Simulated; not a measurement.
# I(V) of Co(0001) / 5 layers hBN / Co(0001)

How does Co(0001) / 5 layers hBN / Co(0001) conduct as the bias rises, and where does the voltage fall?

Main program and level: unnamed code; plane-wave DFT, PBE+D3(BJ), PAW files, collinear spin; relaxation of a short slab with its lowest layers held; PAW set soft_1, in the first sound run; inputs show where later runs differ.

### 1. Set-up

The cell holds 18 atoms: 8 Co, 5 N and 5 B. Its edges and angles: a = 2.505 Å, b = 2.505 Å, c = 44.788 Å, α = 90.0°, β = 90.0°, γ = 120.0°. It derives from BN and Co. Vacuum lies along c.

Structure file:

```cif
data_structure
_symmetry_space_group_name_H-M 'P 1'
_symmetry_Int_Tables_number 1
_cell_length_a 2.5054
_cell_length_b 2.5054
_cell_length_c 44.7879
_cell_angle_alpha 90.000
_cell_angle_beta 90.000
_cell_angle_gamma 120.000
_cell_volume 243.47
loop_
_atom_site_label
_atom_site_type_symbol
_atom_site_fract_x
_atom_site_fract_y
_atom_site_fract_z
_atom_site_occupancy
Co1 Co 0.33333 0.66667 0.13396 1
Co2 Co 0.00000 0.00000 0.17962 1
Co3 Co 0.33333 0.66667 0.22527 1
Co4 Co 0.00000 0.00000 0.27092 1
N5 N 0.00000 0.00000 0.31781 1
B6 B 0.33333 0.66667 0.31781 1
N7 N 0.33333 0.66667 0.39216 1
B8 B 0.00000 0.00000 0.39216 1
N9 N 0.00000 0.00000 0.46651 1
B10 B 0.33333 0.66667 0.46651 1
N11 N 0.33333 0.66667 0.54086 1
B12 B 0.00000 0.00000 0.54086 1
N13 N 0.00000 0.00000 0.61521 1
B14 B 0.33333 0.66667 0.61521 1
Co15 Co 0.00000 0.00000 0.66210 1
Co16 Co 0.33333 0.66667 0.70775 1
Co17 Co 0.00000 0.00000 0.75340 1
Co18 Co 0.33333 0.66667 0.79905 1
```

### 2. Relaxing the junction's middle

The distances at the junction aren't known in advance. A short slab of four layers a side finds them cheaply; its lowest layers are held. D3(BJ) dispersion is added in case the barrier binds weakly; it also acts between the metal's atoms, where it tends to overbind.

Input file input.yaml:

```yaml
crystal:
  lattice:
    - [2.5054, 0.0, 0.0]
    - [-1.2527, 2.1697400466, 0.0]
    - [0.0, 0.0, 44.7879]
  atoms:
    - { symbol: Co, position: [0.3333333333, 0.6666666667, 0.1339647539], spin: 2.0 }
    - { symbol: Co, position: [0.0, 0.0, 0.1796165929], spin: 2.0 }
    - { symbol: Co, position: [0.3333333333, 0.6666666667, 0.2252684319], spin: 2.0 }
    - { symbol: Co, position: [0.0, 0.0, 0.2709202709], spin: 2.0 }
    - { symbol: "N", position: [0.0, 0.0, 0.3178079347] }
    - { symbol: B, position: [0.3333333333, 0.6666666667, 0.3178079347] }
    - { symbol: "N", position: [0.3333333333, 0.6666666667, 0.3921583731] }
    - { symbol: B, position: [0.0, 0.0, 0.3921583731] }
    - { symbol: "N", position: [0.0, 0.0, 0.4665088115] }
    - { symbol: B, position: [0.3333333333, 0.6666666667, 0.4665088115] }
    - { symbol: "N", position: [0.3333333333, 0.6666666667, 0.5408592499] }
    - { symbol: B, position: [0.0, 0.0, 0.5408592499] }
    - { symbol: "N", position: [0.0, 0.0, 0.6152096883] }
    - { symbol: B, position: [0.3333333333, 0.6666666667, 0.6152096883] }
    - { symbol: Co, position: [0.0, 0.0, 0.6620973522], spin: 2.0 }
    - { symbol: Co, position: [0.3333333333, 0.6666666667, 0.7077491912], spin: 2.0 }
    - { symbol: Co, position: [0.0, 0.0, 0.7534010302], spin: 2.0 }
    - { symbol: Co, position: [0.3333333333, 0.6666666667, 0.7990528692], spin: 2.0 }
magnetization:
  spin_polarized: true
kpoints:
  mp_grid: { grid: [12, 12, 1] }
hamiltonian:
  xc: pbe
  dispersion: d3bj
  pseudopotentials: { kind: paw, paw: { folder: soft_1 } }
scf:
  occupations: { method: fermi_dirac, width: 0.1 }
relax:
  f_tol: 0.03
  max_steps: 80
  constraints: [{ sites: [0, 1] }]
output:
  write_potential: true
  write_density: true
  volumetric_format: npy
```

The run is started by

```sh
$ dft run input.yaml --threads 4 --pin off --max-ram 15360MiB --backend cpu --events-out ev --progress --plain --runs-dir out
```

Numbers of over 12 decimals in the logs are rounded to 6 here.

The program printed:

```text
Warning: crystal.symmetry: narrowed to the stabiliser of the relax constraints — unitary ops 12 → 6; lowered at sites 0, 1, 16, 17 (the operations that carried what is held of a site onto what its image site leaves free; the constrained walk keeps no symmetry that its constraints do not admit)
Engine: dft, x86_64-unknown-linux-gnu
Pseudopotentials: kind: paw
Pseudopotential: Co, paw, valence charge 17, recommended cutoff 420 eV (normal), soft_1/Co.paw
Pseudopotential: N, paw, valence charge 5, recommended cutoff 420 eV (normal), soft_1/N.paw
Pseudopotential: B, paw, valence charge 3, recommended cutoff 420 eV (normal), soft_1/B.paw
Functional definition: PBE
  parameter kappa = 0.804
  parameter beta = 0.066725
  exchange = pbe_x(kappa = kappa, mu = beta*pi^2/3)
  correlation = pbe_c(beta = beta)
Crystal: 18 atoms, lattice volume = 243.470 Å³
Basis set: ecut = 420 eV, 4739 PW (Γ), exchange–correlation on 36×36×600 points (8 copies of the dense FFT grid, shifted against one another)
Bands: 116, of which v1, the nominal top of the filled ones, is band 88 counted from 1 (87 counted from 0)
Symmetry: 6 space group operations
k-points: 19 of 144 (time reversal used)
Non-local potential: Co, projectors of the file, l = 0: 3, l = 1: 2, l = 2: 3, l = 3: 1
Non-local potential: N, projectors of the file, l = 0: 2, l = 1: 2, l = 2: 1
Non-local potential: B, projectors of the file, l = 0: 2, l = 1: 2, l = 2: 1
PAW form: soft (Blöchl's): semilocal exchange-correlation on the pseudo side does not see the compensation charge
PAW one-centre angular grid: Co, 590 points (default); XC on 64 Gauss nodes
PAW one-centre angular grid: N, 110 points (default); XC on 64 Gauss nodes
PAW one-centre angular grid: B, 110 points (default); XC on 64 Gauss nodes
Starting moments: Σ|m| = 16 μB on 8 of 18 sites
Initial wavefunctions: pseudopotential atomic-orbital guess
Functional: x = pbe(κ = 0.804, μ = 0.219515), c = pbe(β = 0.066725)
SCF iter   1: F=—  HF=-43726.812337 eV  |F-HF|=—  |Δ(HF+E_count)|=         —  Δρ=6.00e-2 (↑5.08e-2 ↓6.00e-2)  dr2=3.10e1  dr2_m=4.85e-1  M=14.624 μB ∫|m|=15.357 μB  β_m=0.30  ethr=3.10e-3  ⟨swp⟩=7.7  Hψ=18534  notcnv=0  defer=176
Mixer restart at iter 1: flushing history
preconditioner: auto → LDOS  [metal: Δε(μ)=0.033 eV  Ē_g=10.179 eV  σ=0.100 eV  W_gap=0.08  n_scr=36 (ndim 8)  ℏωp=25.2 eV  f_vac=0.261  D(μ)=7.79/eV (n_scr^D=34)]
spin=Collinear: LDOS preconditioning applied to the charge; magnetization (m = ρ↑ − ρ↓) channel mixes plain (no charge-response kernel on spin).
SCF iter   2: F=—  HF=-43719.056070 eV  |F-HF|=—  |Δ(HF+E_count)|=    7.76e0  Δρ=2.88e-2 (↑2.88e-2 ↓2.43e-2)  dr2=5.20e0  dr2_m=2.77e-1  M=14.417 μB ∫|m|=15.348 μB  β_m=0.37  ethr=3.10e-3  ⟨swp⟩=3.0  Hψ=8208  notcnv=0  defer=384
SCF iter   3: F=—  HF=-43720.876836 eV  |F-HF|=—  |Δ(HF+E_count)|=    1.82e0  Δρ=1.23e-2 (↑1.23e-2 ↓1.18e-2)  dr2=7.87e-1  dr2_m=6.91e-2  M=14.132 μB ∫|m|=15.280 μB  β_m=0.46  ethr=2.95e-3  ⟨swp⟩=2.3  Hψ=7364  notcnv=0  defer=379
SCF iter   4: F=—  HF=-43722.217260 eV  |F-HF|=—  |Δ(HF+E_count)|=    1.34e0  Δρ=8.37e-3 (↑8.07e-3 ↓8.37e-3)  dr2=3.60e-1  dr2_m=1.58e-2  M=13.805 μB ∫|m|=15.159 μB  β_m=0.48  ethr=4.47e-4  ⟨swp⟩=2.3  Hψ=7632  notcnv=0  defer=385
SCF iter   5: F=—  HF=-43722.645996 eV  |F-HF|=—  |Δ(HF+E_count)|=   4.29e-1  Δρ=4.73e-3 (↑1.93e-3 ↓4.73e-3)  dr2=7.11e-2  dr2_m=1.58e-2  M=13.601 μB ∫|m|=15.059 μB  β_m=0.74  ethr=2.04e-4  ⟨swp⟩=2.2  Hψ=6679  notcnv=0  defer=375
SCF iter   6: F=—  HF=-43722.775623 eV  |F-HF|=—  |Δ(HF+E_count)|=         —  Δρ=3.58e-3 (↑2.56e-3 ↓3.58e-3)  dr2=1.82e-2  dr2_m=1.79e-2  M=13.277 μB ∫|m|=14.802 μB  β_m=0.74  ethr=4.04e-5  ⟨swp⟩=2.1  Hψ=7111  notcnv=0  defer=376
SCF iter   7: F=—  HF=-43722.775450 eV  |F-HF|=—  |Δ(HF+E_count)|=   1.73e-4  Δρ=1.27e-3 (↑1.02e-3 ↓1.27e-3)  dr2=5.60e-3  dr2_m=1.82e-3  M=13.241 μB ∫|m|=14.763 μB  β_m=0.82  ethr=1.04e-5  ⟨swp⟩=2.1  Hψ=7492  notcnv=0  defer=376
SCF iter   8: F=—  HF=-43722.776905 eV  |F-HF|=—  |Δ(HF+E_count)|=   1.45e-3  Δρ=1.17e-3 (↑1.17e-3 ↓9.61e-4)  dr2=1.25e-2  dr2_m=1.87e-4  M=13.239 μB ∫|m|=14.757 μB  β_m=0.67  ethr=3.18e-6  ⟨swp⟩=2.7  Hψ=8391  notcnv=0  defer=379
SCF iter   9: F=—  HF=-43722.774782 eV  |F-HF|=—  |Δ(HF+E_count)|=   2.12e-3  Δρ=3.17e-4 (↑2.83e-4 ↓3.17e-4)  dr2=8.41e-4  dr2_m=3.53e-5  M=13.233 μB ∫|m|=14.750 μB  β_m=0.53  ethr=3.18e-6  ⟨swp⟩=2.6  Hψ=8196  notcnv=0  defer=377
SCF iter  10: F=—  HF=-43722.774637 eV  |F-HF|=—  |Δ(HF+E_count)|=   1.44e-4  Δρ=9.27e-5 (↑5.20e-5 ↓9.27e-5)  dr2=7.20e-5  dr2_m=7.34e-6  M=13.230 μB ∫|m|=14.747 μB  β_m=0.57  ethr=4.78e-7  ⟨swp⟩=2.0  Hψ=6341  notcnv=0  defer=376
SCF iter  11: F=—  HF=-43722.774640 eV  |F-HF|=—  |Δ(HF+E_count)|=   3.23e-6  Δρ=4.09e-5 (↑2.21e-5 ↓4.09e-5)  dr2=3.67e-6  dr2_m=1.35e-6  M=13.229 μB ∫|m|=14.746 μB  β_m=0.68  ethr=4.09e-8  ⟨swp⟩=2.1  Hψ=5934  notcnv=0  defer=377
SCF iter  12: F=-43722.774638 eV  HF=-43722.774643 eV  |F-HF|=5.57e-6  |Δ(HF+E_count)|=   2.75e-6  Δρ=3.02e-5 (↑1.22e-5 ↓3.02e-5)  dr2=6.44e-6  dr2_m=3.15e-7  M=13.228 μB ∫|m|=14.745 μB  ethr=2.08e-9  ⟨swp⟩=9.6  Hψ=35616  notcnv=0
SCF 1 converged in 12 iterations: F = -43722.774638 eV  dr2 = 6.44e-6
  greatest PAW one-centre occupation: 1.001 electrons in one spin orbital (limit 2), on the Co atom at site 3 (counted from 0), in its partial waves of l = 1
relax step   1: F+E_penalty+E_count = -43722.77463752 eV  Δ(F+E_penalty+E_count) = +0.000e0 eV  max|allowed force component| = 1.328e0 eV/Å  Δτ_max = 0.0000 Å  (12 SCF iters, dr2 threshold 2.25e-5 eV, accepted)
Initial density: handed on by an earlier stage of this run
Starting moments: Σ|m| = 16 μB on 8 of 18 sites; this step starts from the density that it was given
Initial wavefunctions: those handed on with the density
iter 1 solved again at ethr=1.11e-3 eV; its pass at ethr=3.10e-3 eV (dr2=1.95e0 eV) is discarded
SCF iter   1: F=—  HF=-43723.296759 eV  |F-HF|=—  |Δ(HF+E_count)|=         —  Δρ=1.14e-2 (↑1.14e-2 ↓1.09e-2)  dr2=1.93e0  dr2_m=3.24e-2  M=13.169 μB ∫|m|=14.655 μB  β_m=0.30  ethr=1.11e-3  ⟨swp⟩=1.0  Hψ=18484  notcnv=0  defer=365
preconditioner: auto → LDOS  [metal: Δε(μ)=0.002 eV  Ē_g=9.736 eV  σ=0.100 eV  W_gap=0.01  n_scr=36 (ndim 8)  ℏωp=25.2 eV  f_vac=0.316  D(μ)=7.97/eV (n_scr^D=34)]
spin=Collinear: LDOS preconditioning applied to the charge; magnetization (m = ρ↑ − ρ↓) channel mixes plain (no charge-response kernel on spin).
[...]
SCF iter   2: F=—  HF=-43723.089183 eV  |F-HF|=—  |Δ(HF+E_count)|=   3.15e-8  Δρ=7.38e-6 (↑7.38e-6 ↓6.45e-6)  dr2=1.24e-6  dr2_m=1.86e-8  M=13.003 μB ∫|m|=14.456 μB  β_m=0.30  ethr=2.29e-10  ⟨swp⟩=2.0  Hψ=7825  notcnv=0  defer=355
SCF iter   3: F=—  HF=-43723.089183 eV  |F-HF|=—  |Δ(HF+E_count)|=   1.01e-7  Δρ=3.52e-6 (↑3.52e-6 ↓3.41e-6)  dr2=1.93e-8  dr2_m=2.59e-8  M=13.003 μB ∫|m|=14.456 μB  β_m=0.65  ethr=2.29e-10  ⟨swp⟩=2.0  Hψ=6594  notcnv=0  defer=355
SCF iter   4: F=—  HF=-43723.089183 eV  |F-HF|=—  |Δ(HF+E_count)|=   4.01e-8  Δρ=2.39e-6 (↑2.39e-6 ↓1.06e-6)  dr2=3.57e-8  dr2_m=2.00e-9  M=13.003 μB ∫|m|=14.456 μB  β_m=0.58  ethr=1.10e-11  ⟨swp⟩=2.7  Hψ=8020  notcnv=0  defer=355
SCF iter   5: F=—  HF=-43723.089183 eV  |F-HF|=—  |Δ(HF+E_count)|=   5.30e-9  Δρ=5.54e-7 (↑3.82e-7 ↓5.54e-7)  dr2=7.35e-9  dr2_m=2.18e-10  M=13.003 μB ∫|m|=14.456 μB  β_m=0.54  ethr=1.10e-11  ⟨swp⟩=2.0  Hψ=6586  notcnv=0  defer=355
SCF iter   6: F=—  HF=-43723.089183 eV  |F-HF|=—  |Δ(HF+E_count)|=   6.16e-9  Δρ=6.04e-6 (↑1.05e-6 ↓6.04e-6)  dr2=2.95e-7  dr2_m=1.42e-8  M=13.003 μB ∫|m|=14.456 μB  β_m=0.64  ethr=4.18e-12  ⟨swp⟩=1.7  Hψ=4876  notcnv=0  defer=355
SCF iter   7: F=-43723.089183 eV  HF=-43723.089183 eV  |F-HF|=1.20e-8  |Δ(HF+E_count)|=   4.20e-9  Δρ=1.51e-6 (↑1.16e-7 ↓1.51e-6)  dr2=1.27e-8  dr2_m=1.15e-9  M=13.003 μB ∫|m|=14.456 μB  ethr=4.18e-12  ⟨swp⟩=6.8  Hψ=25168  notcnv=0
SCF 10 converged in 7 iterations: F = -43723.089183 eV  dr2 = 1.27e-8
relax step  10: F+E_penalty+E_count = -43723.08918322 eV  Δ(F+E_penalty+E_count) = -3.063e-6 eV  max|allowed force component| = 2.837e-2 eV/Å  Δτ_max = 0.0000 Å  (7 SCF iters, accepted)
NSCF: frozen V_eff on 19 k-points
the band table was solved once a step of the walk had ended and its energy, with any forces and stress, was formed, with the checks that follow a solve (22736 applications of the Hamiltonian). They found nothing against the state; the energy, forces and stress were not computed again (output.eigenvalues in the input reference)
WARN: The output density's exchange-correlation potential varies sharply where the density is thin. Do not read a vacuum level from v_tot or v_xc, or from such a field of the output density. On a cell that repeats whose density bears no net charge and no dipole along the vacuum's axis use v_es (v_loc + v_h of the components); under efield.dipole_correction with no amplitude use v_es + v_field, which holds any externa [...]
an SCF from antiferromagnetic starting moments (-2.00, -2.00, -2.00, -2.00, 0.00, 0.00, 0.00, 0.00, 0.00, 0.00, 0.00, 0.00, 0.00, 0.00, 2.00, 2.00, 2.00, 2.00 Bohr magnetons, atom by atom) was not made, so that it is not known whether that order lies lower: the deck asks for what bars it, or types moments that do (magnetization.spin_polarized, in the input reference, names some of the keys), or the run goes by scf.lower_state_search: light, the default, which as a rule tries one only behind a close that has lost an order of both signs, or on which an open d or half-filled 4f shell of a PAW file has lost a moment that was set nearer to Hund's than to what is left; [rest of the remark cut]
SCF converged after 7 iterations
Magnetization: 13.0029 μB (94.5014 up, 81.4986 down)
Absolute magnetization: 14.4706 μB (∫|ρ↑−ρ↓|, with the PAW one-centre terms)
Spin contamination: 0.2869 ħ² per cell (⟨S²⟩ above its minimum at these occupations)
Per-site moments (μB) at R_I (Å): [(1.805948, 1.033141), (1.734993, 1.018140), (1.686441, 0.993310), (1.576943, 0.870662), (0.00610616, 0.598841), (-0.0098557, 0.598841), (0.000429872, 0.596679), (-5.9288070042040634e-5, 0.596679), (-4.695239466573364e-6, 0.596679), (4.998595280109164e-6, 0.596679), (0.000429838, 0.596679), (-5.807856721139026e-5, 0.596679), (0.00647631, 0.598849), (-0.00987943, 0.598849), (1.584947, 0.871122), (1.697075, 0.992818), (1.724554, 0.998071), (1.777640, 0.998071)]
Free energy (F): -43723.089183 eV
Harris-Foulkes:  -43723.089183 eV  (|F-HF|=1.20e-8)
Internal energy: -43722.837333 eV  (E = F + TS)
E sigma→0 (E₀):  -43722.963258 eV
Entropy (-TS):   -0.251850 eV (-13.992 meV/atom)
Fermi energy:    7.957270 eV
--- Per-component energies (eV) ---
  E_band       = -3480.196372
  E_kinetic    = 3245.042911
  E_local      = -262707.189334  (includes V_loc(G=0)·N_el)
  E_nonlocal   = 3695.670629
  E_hartree    = 129180.751764
  E_xc         = -1197.121184
  E_vxc        = -1516.139676  (∫ρ·V_xc dr)
  E_paw        = -13611.292281  (= ΣΔE_a)
  E_vpaw       = -4559.109434  (= ΣTr[D̂ρ^β])
  E_aug_tail   = 0.004264  (compensation charges beyond the density's cutoff)
  E_ewald      = 97675.684838
  E_disp       = -4.388941  (pairwise vdW)
  E_smearing   = -0.251850  (= −TS)
  E_closure    = 0.000000  (closes the sum)
  Σ components = -43723.089183   (vs F -43723.089183, Δ=0.00e0)
--- Forces (eV/Å), atoms counted from 1 ---
  atom   1  Co     0.00000000     0.00000000     0.57061738
  atom   2  Co    -0.00000000     0.00000000    -0.57303301
  atom   3  Co    -0.00000000    -0.00000000     0.00727559
  atom   4  Co     0.00000000     0.00000000    -0.01384762
  atom   5  N      0.00000000    -0.00000000     0.00727949
  atom   6  B      0.00000000     0.00000000     0.00127611
  atom   7  N      0.00000000     0.00000000    -0.00330054
  atom   8  B      0.00000000    -0.00000000     0.00265191
  atom   9  N      0.00000000    -0.00000000    -0.00141471
  atom  10  B      0.00000000     0.00000000    -0.00037577
  atom  11  N      0.00000000     0.00000000     0.00841013
  atom  12  B      0.00000000    -0.00000000    -0.00327651
  atom  13  N      0.00000000    -0.00000000    -0.00459217
  atom  14  B      0.00000000     0.00000000    -0.00979318
  atom  15  Co     0.00000000     0.00000000     0.02383307
  atom  16  Co     0.00000000    -0.00000000    -0.02836620
  atom  17  Co     0.00000000     0.00000000     0.02610561
  atom  18  Co     0.00000000     0.00000000    -0.00940941
  max |Σ_I F_I| component: 4.02e-5 eV/Å
--- Band table (eV; the first three rows and the last of 38) ---
  k-point 0 ↑: bands = [... 84 lower, 6.1230, 6.1230, 6.5285, 6.5285, 6.5439, 6.5439, 6.8849, 6.8849, ... 24 higher]
  k-point 1 ↑: bands = [... 84 lower, 6.0771, 6.0875, 6.3994, 6.4503, 6.5058, 6.5198, 6.6854, 6.6971, ... 24 higher]
  k-point 2 ↑: bands = [... 84 lower, 6.1149, 6.1252, 6.1686, 6.2187, 6.4763, 6.4816, 6.7616, 6.7634, ... 24 higher]
  k-point 18 ↓: bands = [... 84 lower, 8.7461, 8.7982, 8.9107, 8.9130, 8.9259, 8.9532, 9.0749, 9.0877, ... 24 higher]
--- Relaxed structure (10 steps of the walk, 10 accepted, 0 SCFs on fresh bases) ---
  F+E_penalty+E_count = -43723.08918322 eV   max|allowed force component| = 2.837e-2 eV/Å
  atoms:
    - { symbol: Co, position: [0.333333, 0.666667, 0.133965] }
    - { symbol: Co, position: [0.0, -2.7755575615628914e-17, 0.179617] }
    - { symbol: Co, position: [0.333333, 0.666667, 0.224270] }
    - { symbol: Co, position: [-8.401828505235026e-18, -2.7755575615628864e-17, 0.267254] }
    - { symbol: N, position: [-7.854573087780242e-18, -2.7755575615628858e-17, 0.314381] }
    - { symbol: B, position: [0.333333, 0.666667, 0.311628] }
    - { symbol: N, position: [0.333333, 0.666667, 0.384731] }
    - { symbol: B, position: [-1.7055913722116336e-17, -2.775557561562929e-17, 0.384716] }
    - { symbol: N, position: [-1.8796733986881708e-17, -2.7755575615628575e-17, 0.458307] }
    - { symbol: B, position: [0.333333, 0.666667, 0.458306] }
    - { symbol: N, position: [0.333333, 0.666667, 0.531765] }
    - { symbol: B, position: [-2.0804040276494083e-17, -2.775557561562925e-17, 0.531781] }
    - { symbol: N, position: [-2.964561939066985e-17, -2.7755575615628763e-17, 0.602274] }
    - { symbol: B, position: [0.333333, 0.666667, 0.605031] }
    - { symbol: Co, position: [-2.904122500732006e-17, -2.7755575615628772e-17, 0.649425] }
    - { symbol: Co, position: [0.333333, 0.666667, 0.692376] }
    - { symbol: Co, position: [-3.6844879140811345e-17, -2.7755575615628806e-17, 0.737324] }
    - { symbol: Co, position: [0.333333, 0.666667, 0.780629] }
```

Elapsed: 4.4 min, on 4 threads of Intel Xeon Platinum 8488C (Sapphire Rapids), shared host; peak memory 1.4 GiB; 17 min of CPU time.

Relaxation path:

```tsv
step	energy less that of the first step (eV)	largest force component (eV/Å)
1	0.0000	1.3278
2	-0.2381	0.5126
3	-0.2925	0.2316
4	-0.3045	0.0326
5	-0.3064	0.0056
6	-0.3094	0.0547
7	-0.3112	0.0689
8	-0.3137	0.0683
9	-0.3145	0.0284
10	-0.3145	0.0284
```

The atoms that moved most (Å):

```tsv
atom	dx	dy	dz	length
Co18	0.000	0.000	-0.825	0.825
Co17	0.000	0.000	-0.720	0.720
Co16	0.000	0.000	-0.689	0.689
N13	0.000	0.000	-0.579	0.579
Co15	0.000	0.000	-0.568	0.568
B14	0.000	0.000	-0.456	0.456
N11	0.000	0.000	-0.407	0.407
B12	0.000	0.000	-0.407	0.407
```

Numbers from this step:

```yaml
free_energy: -43723.0892 eV
energy_at_zero_smearing: -43722.9633 eV
fermi_energy: 7.957 eV
magnetization: 13.00 μB
absolute_magnetization: 14.47 μB
```

The largest force component on a free atom ends at 0.028 eV/Å, under the tolerance of 0.03, after 10 steps.

[end of part 1 of 3]

[Logs are printed without paths, hosts, clocks, repeated set-up lines and the standing remarks that a program may print on its own settings, such as how far it seeks lower states.]

[Hosts, paths, dates, database ids (printed as entryN), source tags and the programs' standing remarks are cut or masked in the printed files.]
